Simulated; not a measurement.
Entries from a set of simulations; values are calculated unless marked as measured.

```cif
data_znse
_symmetry_space_group_name_H-M 'P 1'
_symmetry_Int_Tables_number 1
_cell_length_a 4.0246
_cell_length_b 4.0246
_cell_length_c 21.0290
_cell_angle_alpha 90.000
_cell_angle_beta 90.000
_cell_angle_gamma 90.000
_cell_volume 340.62
loop_
_atom_site_label
_atom_site_type_symbol
_atom_site_fract_x
_atom_site_fract_y
_atom_site_fract_z
_atom_site_occupancy
Se1 Se 0.50000 0.00000 0.42798 1
Zn2 Zn 0.00000 0.00000 0.50000 1
Zn3 Zn 0.50000 0.50000 0.50000 1
Se4 Se 0.00000 0.50000 0.57202 1
_calc_subject 'Tetragonal ZnSe monolayer in a perpendicular field'
_calc_method 'plane-wave DFT, PBE-D3(BJ), built-in PAW (and 1 further level or step)'
_calc_program 'unnamed code'
_calc_settings_of_one_run 'cutoff 420 eV, 12×12×1 k-mesh, smearing width 0.02585 eV, 1 layers, stack tetragonal ZnSe monolayer'
_calc_cost '4 runs, 2.9 min in all on 2 threads of Arm Neoverse V2, shared host (the runs of this entry)'
_calc_notes 'The program’s warnings: xc potential rough in thin density. Semilocal functionals give gaps that are too small, and excitons are not included. Spin-orbit coupling is left out.'
_calc_gap_without_field '2.34 eV'
_calc_ionisation_energy_upper_face '5.90 eV'
_calc_electron_affinity_upper_face '3.56 eV'
_calc_equivalent_conductor_thickness_atoms_held '4.82 Å'
```

```cif
data_vse2
_symmetry_space_group_name_H-M 'P 1'
_symmetry_Int_Tables_number 1
_cell_length_a 3.2944
_cell_length_b 3.2944
_cell_length_c 21.2049
_cell_angle_alpha 90.000
_cell_angle_beta 90.000
_cell_angle_gamma 120.000
_cell_volume 199.31
loop_
_atom_site_label
_atom_site_type_symbol
_atom_site_fract_x
_atom_site_fract_y
_atom_site_fract_z
_atom_site_occupancy
Se1 Se 0.33333 0.66667 0.42443 1
V2 V 0.00000 0.00000 0.50000 1
Se3 Se 0.33333 0.66667 0.57557 1
_calc_subject '2H-VSe2 monolayer in a perpendicular field'
_calc_method 'plane-wave DFT, PBE-D3(BJ), built-in PAW (and 1 further level or step)'
_calc_program 'unnamed code'
_calc_settings_of_one_run 'cutoff 420 eV, 18×18×1 k-mesh, smearing width 0.02585 eV, collinear spin, 1 layers, stack 2H-VSe2 monolayer, starting moments -0.05 0.88 -0.05 μB'
_calc_cost '4 runs, 4.1 min in all on 2 threads of Arm Neoverse V2, shared host (the runs of this entry)'
_calc_notes 'The run is spin-polarised, with a total moment of 1.00 μB a cell (absolute 1.26). The program’s warnings: xc potential rough in thin density. Semilocal functionals give gaps that are too small, and excitons are not included. Spin-orbit coupling is left out.'
_calc_gap_without_field '0.133 eV'
_calc_ionisation_energy_upper_face '5.45 eV'
_calc_electron_affinity_upper_face '5.32 eV'
_calc_equivalent_conductor_thickness_atoms_held '5.53 Å'
```

```cif
data_hf2cs2
_symmetry_space_group_name_H-M 'P 1'
_symmetry_Int_Tables_number 1
_cell_length_a 3.4098
_cell_length_b 3.4098
_cell_length_c 23.7552
_cell_angle_alpha 90.000
_cell_angle_beta 90.000
_cell_angle_gamma 120.000
_cell_volume 239.19
loop_
_atom_site_label
_atom_site_type_symbol
_atom_site_fract_x
_atom_site_fract_y
_atom_site_fract_z
_atom_site_occupancy
S1 S 0.33333 0.66667 0.37886 1
Hf2 Hf 0.66667 0.33333 0.44454 1
C3 C 0.00000 0.00000 0.50000 1
Hf4 Hf 0.33333 0.66667 0.55546 1
S5 S 0.66667 0.33333 0.62114 1
_calc_subject 'Hf2CS2 MXene monolayer in a perpendicular field'
_calc_method 'plane-wave DFT, PBE-D3(BJ), built-in PAW (and 1 further level or step)'
_calc_program 'unnamed code'
_calc_settings_of_one_run 'cutoff 420 eV, 18×18×1 k-mesh, smearing width 0.02585 eV, 1 layers, stack Hf2CS2 MXene monolayer'
_calc_cost '4 runs, 3.8 min in all on 2 threads of Arm Neoverse V2, shared host (the runs of this entry)'
_calc_notes 'The program’s warnings: xc potential rough in thin density. The main runs have no spin polarisation; a magnetic state could lie lower and would change these results. Spin-orbit coupling is left out, which matters for the bands of elements this heavy. The MXene’s terminations sit over the metal atoms of its far layer; the site over carbon or nitrogen, which some compounds prefer, was not run.'
_calc_gap_without_field 'none'
_calc_work_function_upper_face '6.13 eV'
_calc_equivalent_conductor_thickness_atoms_held '7.57 Å'
```

```cif
data_snbr2
_symmetry_space_group_name_H-M 'P 1'
_symmetry_Int_Tables_number 1
_cell_length_a 4.3002
_cell_length_b 4.3002
_cell_length_c 21.3973
_cell_angle_alpha 90.000
_cell_angle_beta 90.000
_cell_angle_gamma 120.000
_cell_volume 342.66
loop_
_atom_site_label
_atom_site_type_symbol
_atom_site_fract_x
_atom_site_fract_y
_atom_site_fract_z
_atom_site_occupancy
Br1 Br 0.66667 0.33333 0.42061 1
Sn2 Sn 0.00000 0.00000 0.50000 1
Br3 Br 0.33333 0.66667 0.57939 1
_calc_subject '1T-SnBr2 monolayer in a perpendicular field'
_calc_method 'plane-wave DFT, PBE-D3(BJ), built-in PAW (and 1 further level or step)'
_calc_program 'unnamed code'
_calc_settings_of_one_run 'cutoff 420 eV, 18×18×1 k-mesh, smearing width 0.02585 eV, 1 layers, stack 1T-SnBr2 monolayer'
_calc_cost '4 runs, 2.2 min in all on 2 threads of Arm Neoverse V2, shared host (the runs of this entry)'
_calc_notes 'The program’s warnings: xc potential rough in thin density. Semilocal functionals give gaps that are too small, and excitons are not included. Spin-orbit coupling is left out, which matters for the bands of elements this heavy.'
_calc_gap_without_field '2.27 eV'
_calc_ionisation_energy_upper_face '6.48 eV'
_calc_electron_affinity_upper_face '4.21 eV'
_calc_equivalent_conductor_thickness_atoms_held '4.88 Å'
```

```cif
data_ti2no2
_symmetry_space_group_name_H-M 'P 1'
_symmetry_Int_Tables_number 1
_cell_length_a 2.9775
_cell_length_b 2.9775
_cell_length_c 22.4241
_cell_angle_alpha 90.000
_cell_angle_beta 90.000
_cell_angle_gamma 120.000
_cell_volume 172.17
loop_
_atom_site_label
_atom_site_type_symbol
_atom_site_fract_x
_atom_site_fract_y
_atom_site_fract_z
_atom_site_occupancy
O1 O 0.33333 0.66667 0.40135 1
Ti2 Ti 0.66667 0.33333 0.44374 1
N3 N 0.00000 0.00000 0.50000 1
Ti4 Ti 0.33333 0.66667 0.55626 1
O5 O 0.66667 0.33333 0.59865 1
_calc_subject 'Ti2NO2 MXene monolayer in a perpendicular field'
_calc_method 'plane-wave DFT, PBE-D3(BJ), built-in PAW (and 1 further level or step)'
_calc_program 'unnamed code'
_calc_settings_of_one_run 'cutoff 420 eV, 18×18×1 k-mesh, smearing width 0.02585 eV, 1 layers, stack Ti2NO2 MXene monolayer'
_calc_cost '4 runs, 3 min in all on 2 threads of Arm Neoverse V2, shared host (the runs of this entry)'
_calc_notes 'The program’s warnings: xc potential rough in thin density. The first relaxation ran with spin and lost its moment, and the later runs have none; other magnetic states were not tried. The MXene’s terminations sit over the metal atoms of its far layer; the site over carbon or nitrogen, which some compounds prefer, was not run.'
_calc_gap_without_field 'none'
_calc_work_function_upper_face '5.79 eV'
_calc_equivalent_conductor_thickness_atoms_held '5.47 Å'
```

[Logs are printed without paths, hosts, clocks, repeated set-up lines and the standing remarks that a program may print on its own settings, such as how far it seeks lower states.]

[Hosts, paths, dates, database ids (printed as entryN), source tags and the programs' standing remarks are cut or masked in the printed files.]

[Maps of the electrostatic potential energy from the program leave out the sawtooth potential of an applied field or a dipole correction, so their vacuum need not be flat; planar profiles and work functions include it.]
